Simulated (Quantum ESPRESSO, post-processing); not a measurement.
# AlP/GaP(110) interfaces, stepped through the in-plane cubic lattice constant, part 5 of 10

Aim: how the results for AlP/GaP(110) interfaces change with the in-plane cubic lattice constant.

Quantum ESPRESSO 7.5; plane-wave DFT, PBE, GBRV ultrasoft pseudopotentials.

So far. Step 5 (Variable-cell relaxation, 5.43 Å):  The last row is no step: it is a fresh SCF in the final cell with a new plane-wave basis, +0 meV from the row before.

The structure was built from a prototype and need not be the compound's stable phase.

## (8) Self-consistent run, 5.43 Å

The self-consistent run of this member.

System of this step: AlP/GaP(110) superlattice, 6 + 6 layers, a = 5.43 Å in the plane. The cell holds 24 atoms: 6 Al, 12 P and 6 Ga. Its edges and angles: a = 5.430 Å, b = 3.840 Å, c = 23.584 Å, α = 90.0°, β = 90.0°, γ = 90.0°. The structure's axis is c.

The input, m0.scf.in:

```
&control
  prefix = 'm0.scf'
  outdir = './out'
  pseudo_dir = './pseudo'
  calculation = 'scf'
  tprnfor = .true.
/
&system
  ibrav = 0
  nat = 24
  ntyp = 3
  ecutwfc = 40
  ecutrho = 200
  occupations = 'smearing'
  smearing = 'fd'
  degauss = 0.002
/
&electrons
  conv_thr = 1e-08
  mixing_beta = 0.4
  electron_maxstep = 160
  mixing_mode = 'TF'
  mixing_ndim = 12
/
ATOMIC_SPECIES
  Al  26.9815  al_pbe_v1.uspp.F.UPF
  P   30.9738  p_pbe_v1.5.uspp.F.UPF
  Ga  69.7230  ga_pbe_v1.4.uspp.F.UPF
CELL_PARAMETERS angstrom
  5.43000000000000 0.00000000000000 0.00000000000000
  0.00000000000000 3.83958982200000 0.00000000000000
  0.00000000000000 0.00000000000000 23.58426960300000
ATOMIC_POSITIONS crystal
  Al  -0.001894485600 0.000000000000 0.000000000000
  P   0.251894485600 0.500000000000 0.000000000000
  Al  0.498105519700 0.500000000000 0.083434572498
  P   0.751894480300 0.000000000000 0.083434572498
  Al  -0.001894485600 0.000000000000 0.166869144996
  P   0.251894485600 0.500000000000 0.166869144996
  Al  0.498105519700 0.500000000000 0.250303717494
  P   0.751894480300 0.000000000000 0.250303717494
  Al  -0.001894485600 0.000000000000 0.333738289991
  P   0.251894485600 0.500000000000 0.333738289991
  Al  0.498105519700 0.500000000000 0.417172862489
  P   0.751894480300 0.000000000000 0.417172862489
  Ga  -0.001553199000 0.000000000000 0.500607434987
  P   0.251553272100 0.500000000000 0.500607434987
  Ga  0.498446688500 0.500000000000 0.583839529156
  P   0.751553238400 0.000000000000 0.583839529156
  Ga  -0.001553199000 0.000000000000 0.667071623325
  P   0.251553272100 0.500000000000 0.667071623325
  Ga  0.498446688500 0.500000000000 0.750303717494
  P   0.751553238400 0.000000000000 0.750303717494
  Ga  -0.001553199000 0.000000000000 0.833535811662
  P   0.251553272100 0.500000000000 0.833535811662
  Ga  0.498446688500 0.500000000000 0.916767905831
  P   0.751553238400 0.000000000000 0.916767905831
K_POINTS automatic
  4 6 1 0 0 0
```

Command:

```console
OMP_NUM_THREADS=1 mpirun -n 4 pw.x -nk 2 -in m0.scf.in > m0.scf.out
```

The log of the run:

```text
[banner, memory and clock lines left out]
Program PWSCF v.7.5 starts

          URL

     Message from routine setup:
     using ibrav=0 with symmetry is DISCOURAGED, use correct ibrav instead

     bravais-lattice index     =            0
     lattice parameter (alat)  =      10.2612  a.u.
     unit-cell volume          =    3318.2087 (a.u.)^3
     number of atoms/cell      =           24
     number of atomic types    =            3
     number of electrons       =       192.00
     number of Kohn-Sham states=          115
     kinetic-energy cutoff     =      40.0000  Ry
     charge density cutoff     =     200.0000  Ry
     scf convergence threshold =      1.0E-08
     mixing beta               =       0.4000
     number of iterations used =           12  TF        mixing
     Exchange-correlation=  SLA  PW   PBX  PBC
                           (   1   4   3   4   0   0   0)

     celldm(1)=  10.261213  celldm(2)=   0.000000  celldm(3)=   0.000000
     celldm(4)=   0.000000  celldm(5)=   0.000000  celldm(6)=   0.000000

     crystal axes: (cart. coord. in units of alat)
               a(1) = (   1.000000   0.000000   0.000000 )
               a(2) = (   0.000000   0.707107   0.000000 )
               a(3) = (   0.000000   0.000000   4.343328 )

     reciprocal axes: (cart. coord. in units 2 pi/alat)
               b(1) = (  1.000000  0.000000  0.000000 )
               b(2) = (  0.000000  1.414214  0.000000 )
               b(3) = (  0.000000  0.000000  0.230238 )

     PseudoPot. # 1 for Al read from file:
     ./pseudo/al_pbe_v1.uspp.F.UPF
     Pseudo is Ultrasoft + core correction, Zval =  3.0
     Generated by new atomic code, or converted to UPF format
     Using radial grid of  893 points,  3 beta functions with:
                l(1) =   0
                l(2) =   1
                l(3) =   2
     Q(r) pseudized with  8 coefficients,  rinner =    0.900   0.900   0.900
                                                       0.900   0.900

     PseudoPot. # 2 for P  read from file:
     ./pseudo/p_pbe_v1.5.uspp.F.UPF
     Pseudo is Ultrasoft + core correction, Zval =  5.0
     Generated by new atomic code, or converted to UPF format
     Using radial grid of  903 points,  6 beta functions with:
                l(1) =   0
                l(2) =   0
                l(3) =   1
                l(4) =   1
                l(5) =   2
                l(6) =   2
     Q(r) pseudized with  8 coefficients,  rinner =    1.300   1.300   1.300
                                                       1.300   1.300

     PseudoPot. # 3 for Ga read from file:
     ./pseudo/ga_pbe_v1.4.uspp.F.UPF
     Pseudo is Ultrasoft + core correction, Zval = 19.0
     Generated by new atomic code, or converted to UPF format
     Using radial grid of  871 points,  6 beta functions with:
                l(1) =   0
                l(2) =   0
                l(3) =   1
                l(4) =   1
                l(5) =   2
                l(6) =   2
     Q(r) pseudized with  8 coefficients,  rinner =    1.250   1.250   1.250
                                                       1.250   1.250

     atomic species   valence    mass     pseudopotential
     Al                3.00    26.98150     Al( 1.00)
     P                 5.00    30.97380     P ( 1.00)
     Ga               19.00    69.72300     Ga( 1.00)

      2 Sym. Ops. (no inversion) found

   Cartesian axes

     site n.     atom                  positions (alat units)
         1        Al     tau(   1) = (  -0.0018945   0.0000000   0.0000000  )
         2        P      tau(   2) = (   0.2518945   0.3535534   0.0000000  )
         3        Al     tau(   3) = (   0.4981055   0.3535534   0.3623837  )
         4        P      tau(   4) = (   0.7518945   0.0000000   0.3623837  )
         5        Al     tau(   5) = (  -0.0018945   0.0000000   0.7247674  )
         6        P      tau(   6) = (   0.2518945   0.3535534   0.7247674  )
         7        Al     tau(   7) = (   0.4981055   0.3535534   1.0871511  )
         8        P      tau(   8) = (   0.7518945   0.0000000   1.0871511  )
         9        Al     tau(   9) = (  -0.0018945   0.0000000   1.4495348  )
        10        P      tau(  10) = (   0.2518945   0.3535534   1.4495348  )
        11        Al     tau(  11) = (   0.4981055   0.3535534   1.8119185  )
        12        P      tau(  12) = (   0.7518945   0.0000000   1.8119185  )
        13        Ga     tau(  13) = (  -0.0015532   0.0000000   2.1743022  )
        14        P      tau(  14) = (   0.2515533   0.3535534   2.1743022  )
        15        Ga     tau(  15) = (   0.4984467   0.3535534   2.5358064  )
        16        P      tau(  16) = (   0.7515532   0.0000000   2.5358064  )
        17        Ga     tau(  17) = (  -0.0015532   0.0000000   2.8973107  )
        18        P      tau(  18) = (   0.2515533   0.3535534   2.8973107  )
        19        Ga     tau(  19) = (   0.4984467   0.3535534   3.2588149  )
        20        P      tau(  20) = (   0.7515532   0.0000000   3.2588149  )
        21        Ga     tau(  21) = (  -0.0015532   0.0000000   3.6203192  )
        22        P      tau(  22) = (   0.2515533   0.3535534   3.6203192  )
        23        Ga     tau(  23) = (   0.4984467   0.3535534   3.9818235  )
        24        P      tau(  24) = (   0.7515532   0.0000000   3.9818235  )

     number of k points=    12  Fermi-Dirac smearing, width (Ry)=  0.0020
                       cart. coord. in units 2pi/alat
        k(    1) = (   0.0000000   0.0000000   0.0000000), wk =   0.0833333
        k(    2) = (   0.0000000   0.2357023   0.0000000), wk =   0.1666667
        k(    3) = (   0.0000000   0.4714045   0.0000000), wk =   0.1666667
        k(    4) = (   0.0000000  -0.7071068   0.0000000), wk =   0.0833333
        k(    5) = (   0.2500000   0.0000000   0.0000000), wk =   0.1666667
        k(    6) = (   0.2500000   0.2357023   0.0000000), wk =   0.3333333
        k(    7) = (   0.2500000   0.4714045   0.0000000), wk =   0.3333333
        k(    8) = (   0.2500000  -0.7071068   0.0000000), wk =   0.1666667
        k(    9) = (  -0.5000000   0.0000000   0.0000000), wk =   0.0833333
        k(   10) = (  -0.5000000   0.2357023   0.0000000), wk =   0.1666667
        k(   11) = (  -0.5000000   0.4714045   0.0000000), wk =   0.1666667
        k(   12) = (  -0.5000000  -0.7071068   0.0000000), wk =   0.0833333

     Dense  grid:   158431 G-vectors     FFT dimensions: (  48,  36, 216)

     Smooth grid:   113495 G-vectors     FFT dimensions: (  45,  30, 180)

     Initial potential from superposition of free atoms

[...]
-7.9122  -7.9121  -7.9075  -7.9073  -7.8974  -7.8961  -7.8880  -7.8869
    -7.8760  -7.8755  -7.8645  -7.8644  -7.8548  -7.8546  -7.8480  -7.8479
    -3.8909  -3.8894  -3.7138  -3.7131  -3.7004  -3.6999  -3.3258  -3.3256
    -3.3068  -3.3065  -3.0273  -3.0265   0.0281   0.0283   0.3258   0.3267
     0.4349   0.4353   0.9855   0.9856   1.0346   1.0348   1.0881   1.0898
     3.0675   3.0682   3.0722   3.0726   3.3960   3.3960   3.4984   3.4985
     3.7836   3.7838   3.7898   3.7898   4.2032   4.2032   4.2050   4.2051
     4.3217   4.3217   4.7130   4.7132   4.7181   4.7182   5.1488   5.1490
     8.6107   8.6117   8.7182   8.7183   9.0111   9.0135   9.0998   9.1010
     9.2663   9.2668   9.3861   9.3867   9.6095   9.6105  10.6044  10.6057
    10.6137  10.6138  10.8644

          k =-0.5000 0.0000 0.0000 ( 14160 PWs)   bands (ev):

   -87.5363 -87.5351 -87.5324 -87.5316 -87.5311 -87.5301 -87.5122 -87.5116
   -87.5097 -87.5091 -87.5085 -87.5080 -87.5076 -87.5074 -87.5047 -87.5045
   -87.5039 -87.5037  -8.0399  -8.0391  -8.0300  -8.0292  -8.0260  -8.0250
    -7.9673  -7.9655  -7.9568  -7.9553  -7.9397  -7.9392  -7.9378  -7.9373
    -7.9317  -7.9316  -7.9316  -7.9315  -7.8966  -7.8951  -7.8781  -7.8765
    -7.8757  -7.8753  -7.8635  -7.8633  -7.8549  -7.8544  -7.8497  -7.8496
    -4.8082  -4.8069  -4.5961  -4.5947  -4.4838  -4.4830  -4.1671  -4.1664
    -4.1123  -4.1117  -3.8545  -3.8535   0.1011   0.1015   0.7971   0.7975
     0.9154   0.9157   2.1669   2.1674   2.2332   2.2332   3.0531   3.0534
     4.6013   4.6019   4.7022   4.7027   4.7311   4.7317   4.8492   4.8505
     4.9669   4.9680   5.0081   5.0090   5.0846   5.0850   5.1071   5.1074
     5.2027   5.2035   5.2532   5.2540   5.4055   5.4063   5.4079   5.4087
     8.4154   8.4170   8.7226   8.7230   8.9899   8.9915   9.2180   9.2183
     9.4096   9.4099   9.4876   9.4886  10.1511  10.1520  10.6487  10.6507
    10.6721  10.6729  10.8314

          k =-0.5000 0.2357 0.0000 ( 14142 PWs)   bands (ev):

   -87.5363 -87.5351 -87.5325 -87.5315 -87.5311 -87.5300 -87.5122 -87.5116
   -87.5097 -87.5092 -87.5084 -87.5079 -87.5076 -87.5074 -87.5047 -87.5046
   -87.5038 -87.5036  -8.0421  -8.0414  -8.0320  -8.0316  -8.0262  -8.0249
    -7.9712  -7.9690  -7.9526  -7.9513  -7.9389  -7.9383  -7.9340  -7.9336
    -7.9317  -7.9316  -7.9280  -7.9279  -7.8935  -7.8920  -7.8825  -7.8809
    -7.8721  -7.8717  -7.8625  -7.8622  -7.8594  -7.8589  -7.8530  -7.8528
    -4.6109  -4.6095  -4.4064  -4.4050  -4.3146  -4.3138  -3.9848  -3.9842
    -3.9451  -3.9446  -3.6880  -3.6871   0.2266   0.2270   0.8859   0.8865
     1.0445   1.0447   1.9291   1.9300   2.0713   2.0715   2.4033   2.4044
     3.7195   3.7215   3.7583   3.7593   3.8135   3.8143   3.8517   3.8527
     4.1686   4.1690   4.7342   4.7344   4.7460   4.7463   5.0305   5.0308
     5.2558   5.2571   5.2807   5.2825   5.3634   5.3644   5.3860   5.3870
     9.1499   9.1524   9.4577   9.4592   9.5647   9.5669   9.8320   9.8329
    10.1370  10.1375  10.2556  10.2569  10.6513  10.6524  10.7677  10.7682
    10.7812  10.7814  11.0341

          k =-0.5000 0.4714 0.0000 ( 14170 PWs)   bands (ev):

   -87.5364 -87.5352 -87.5325 -87.5314 -87.5311 -87.5299 -87.5123 -87.5117
   -87.5098 -87.5092 -87.5084 -87.5078 -87.5076 -87.5075 -87.5047 -87.5046
   -87.5037 -87.5035  -8.0516  -8.0511  -8.0429  -8.0426  -8.0355  -8.0344
    -7.9721  -7.9695  -7.9456  -7.9445  -7.9358  -7.9351  -7.9301  -7.9299
    -7.9267  -7.9266  -7.9149  -7.9148  -7.8905  -7.8890  -7.8860  -7.8845
    -7.8683  -7.8679  -7.8631  -7.8626  -7.8581  -7.8579  -7.8573  -7.8571
    -4.1243  -4.1227  -3.9411  -3.9401  -3.9029  -3.9021  -3.5404  -3.5403
    -3.5377  -3.5376  -3.2728  -3.2721   0.3093   0.3098   0.6291   0.6306
     0.7048   0.7055   1.1818   1.1826   1.2363   1.2367   1.2957   1.2976
     2.7469   2.7485   2.7642   2.7644   2.8917   2.8928   3.6894   3.6896
     3.6938   3.6938   4.0819   4.0823   4.6392   4.6393   4.6438   4.6440
     5.0225   5.0227   5.0306   5.0309   5.2778   5.2780   5.2859   5.2863
     8.7978   8.7996   9.4716   9.4732   9.6168   9.6179   9.7931   9.7935
     9.8392   9.8395  10.3695  10.3703  10.8466  10.8475  11.0222  11.0225
    11.0837  11.0846  11.1724

          k =-0.5000-0.7071 0.0000 ( 14220 PWs)   bands (ev):

   -87.5364 -87.5352 -87.5325 -87.5315 -87.5311 -87.5300 -87.5123 -87.5117
   -87.5098 -87.5092 -87.5085 -87.5079 -87.5077 -87.5075 -87.5048 -87.5046
   -87.5038 -87.5037  -8.0579  -8.0574  -8.0501  -8.0498  -8.0434  -8.0423
    -7.9708  -7.9682  -7.9425  -7.9414  -7.9353  -7.9348  -7.9271  -7.9269
    -7.9239  -7.9238  -7.9085  -7.9083  -7.8940  -7.8926  -7.8813  -7.8798
    -7.8720  -7.8716  -7.8592  -7.8590  -7.8580  -7.8574  -7.8534  -7.8533
    -3.8049  -3.8033  -3.6369  -3.6365  -3.6320  -3.6316  -3.2776  -3.2772
    -3.2494  -3.2489  -2.9843  -2.9834  -0.0108  -0.0097   0.0646   0.0647
     0.0838   0.0852   0.6317   0.6325   0.8690   0.8707   1.0375   1.0385
     2.8541   2.8556   2.8720   2.8722   2.9378   2.9384   3.1715   3.1715
     4.0056   4.0076   4.0199   4.0209   4.0732   4.0742   4.0868   4.0886
     4.9681   4.9681   4.9766   4.9770   5.1950   5.1956   5.3568   5.3568
     8.2784   8.2795   9.4167   9.4168   9.5104   9.5110  10.1842  10.1845
    10.2592  10.2603  10.5469  10.5473  10.6163  10.6168  10.9168  10.9169
    10.9707  10.9715  11.0125

     the Fermi energy is     7.0828 ev

!    total energy              =   -2719.42218147 Ry
     estimated scf accuracy    <          5.5E-09 Ry
     smearing contrib. (-TS)   =      -0.00000000 Ry
     internal energy E=F+TS    =   -2719.42218147 Ry

     The total energy is F=E-TS. E is the sum of the following terms:
     one-electron contribution =   -5364.28026012 Ry
     hartree contribution      =    2749.77056118 Ry
     xc contribution           =    -388.41842426 Ry
     ewald contribution        =     283.50594173 Ry

     convergence has been achieved in  28 iterations

     Forces acting on atoms (cartesian axes, Ry/au):

     atom    1 type  1   force =     0.00092375    0.00000000   -0.00017345
     atom    2 type  2   force =    -0.00253415    0.00000000    0.00227626
     atom    3 type  1   force =     0.00004921    0.00000000   -0.00030986
     atom    4 type  2   force =     0.00007430    0.00000000    0.00021529
     atom    5 type  1   force =     0.00004892    0.00000000   -0.00004248
     atom    6 type  2   force =    -0.00015336    0.00000000   -0.00003709
     atom    7 type  1   force =     0.00008150    0.00000000    0.00007075
     atom    8 type  2   force =    -0.00015500    0.00000000    0.00002536
     atom    9 type  1   force =     0.00004452    0.00000000    0.00038300
     atom   10 type  2   force =     0.00001786    0.00000000   -0.00015130
     atom   11 type  1   force =     0.00053181    0.00000000    0.00101799
     atom   12 type  2   force =    -0.00210694    0.00000000   -0.00133185
     atom   13 type  3   force =    -0.00035464    0.00000000    0.00098106
     atom   14 type  2   force =     0.00207189    0.00000000   -0.00204381
     atom   15 type  3   force =    -0.00010672    0.00000000    0.00028772
     atom   16 type  2   force =    -0.00017214    0.00000000   -0.00029580
     atom   17 type  3   force =    -0.00001580    0.00000000    0.00001429
     atom   18 type  2   force =     0.00017347    0.00000000    0.00009593
     atom   19 type  3   force =    -0.00005033    0.00000000    0.00007900
     atom   20 type  2   force =     0.00017432    0.00000000   -0.00010876
     atom   21 type  3   force =    -0.00008800    0.00000000   -0.00033236
     atom   22 type  2   force =    -0.00008770    0.00000000    0.00020375
     atom   23 type  3   force =     0.00000733    0.00000000   -0.00185047
     atom   24 type  2   force =     0.00162588    0.00000000    0.00102683

     Total force =     0.006128     Total SCF correction =     0.000364

     XML data file, charge density, pseudopotentials, collected wavefunctions

                                        0.00s GPU  (     948 calls)
```

The job ended after 6.8 min (4 MPI ranks of Arm Neoverse V2, shared host; peak memory 1.4 GiB).

Numbers from this step:

* free energy: -36999.6237 eV
* Fermi energy: 7.083 eV

## (9) Electrostatic potential, 5.43 Å

The input, m0.pot.in:

```
&inputpp
  prefix = 'm0.scf'
  outdir = './out'
  filplot = 'm0.pot.dat'
  plot_num = 11
/
```

Command:

```console
OMP_NUM_THREADS=1 mpirun -n 4 pp.x -in m0.pot.in > m0.pot.out
```

The log of the run:

```text
[banner, memory and clock lines left out]
Program POST-PROC v.7.5 starts

          URL

     ./out/m0.scf.save/

     IMPORTANT: XC functional enforced from input :
     Exchange-correlation= PBE
                           (   1   4   3   4   0   0   0)
     Any further DFT definition will be discarded
     Please, verify this is what you really want

     Calling punch_plot, plot_num =  11
     Writing data to file  m0.pot.dat
     Message from routine chdens:
     namelist plot not found or invalid, exiting
```

It took 1.3 s on 4 MPI ranks; peak memory 0.16 GiB.

The potential energy, planar mean oscillates, so the rows of the table below give means over windows of 1.97 Å about each position, cut where the curve ends. Its maxima inside the range that stand out by 2 % of the span (Å: eV): 1.0: -0.498, 2.9: -0.497, 4.9: -0.499, 6.9: -0.498, 8.8: -0.499, 10.8: -0.399, 12.8: -0.330, 14.7: -0.335, 16.7: -0.333, 18.7: -0.334, 20.6: -0.328, 22.6: -0.426. Its minima: 2.0: -9.80, 3.9: -9.81, 5.9: -9.80, 7.9: -9.80, 9.8: -9.79, 11.8: -10.2, 13.8: -10.2, 15.7: -10.2, 17.7: -10.2, 19.7: -10.2, 21.6: -10.2.

Electrostatic potential energy of an electron; zero at the Fermi level. The potential energy, planar mean by z; means over each step:

z (Å), potential energy, planar mean (eV) and a bar from the least value:
```
     0.98       -4.9 ############
     2.96       -4.9 ############
     4.93       -4.9 ############
     6.90       -4.9 ############
     8.87       -4.9 ############
    10.84       -5.0 #######
    12.80       -5.1 
    14.78       -5.1 
    16.75       -5.1 
    18.71       -5.1 
    20.69       -5.1 
    22.66       -4.6 ##############################
```

## (10) The line-up

Bulk edges are hung on the mean potential of each side.

Read from the output:

| Property | Result |
| --- | --- |
| mean potential in the stack, first crystal | 2.185 eV |
| valence top over the bulk's mean potential, first crystal | 3.908 eV |
| conduction bottom over the bulk's mean potential, first crystal | 5.346 eV |
| slope of the running mean in the stack, first crystal | -8.08e-5 eV/Å |
| period along the stack, first crystal | 3.935 Å |
| mean potential in the stack, second crystal | 1.983 eV |
| valence top over the bulk's mean potential, second crystal | 4.579 eV |
| conduction bottom over the bulk's mean potential, second crystal | 6.022 eV |
| slope of the running mean in the stack, second crystal | -1.61e-4 eV/Å |
| period along the stack, second crystal | 3.926 Å |

(Part 5 of 10 ends here.)

[Logs are printed without paths, hosts, clocks, repeated set-up lines and the standing remarks that a program may print on its own settings, such as how far it seeks lower states.]

[Hosts, paths, dates, database ids (printed as entryN), source tags and the programs' standing remarks are cut or masked in the printed files.]

[Maps of the electrostatic potential energy from the unnamed code leave out the sawtooth potential of an applied field or a dipole correction, so their vacuum need not be flat; planar profiles and work functions include it.]
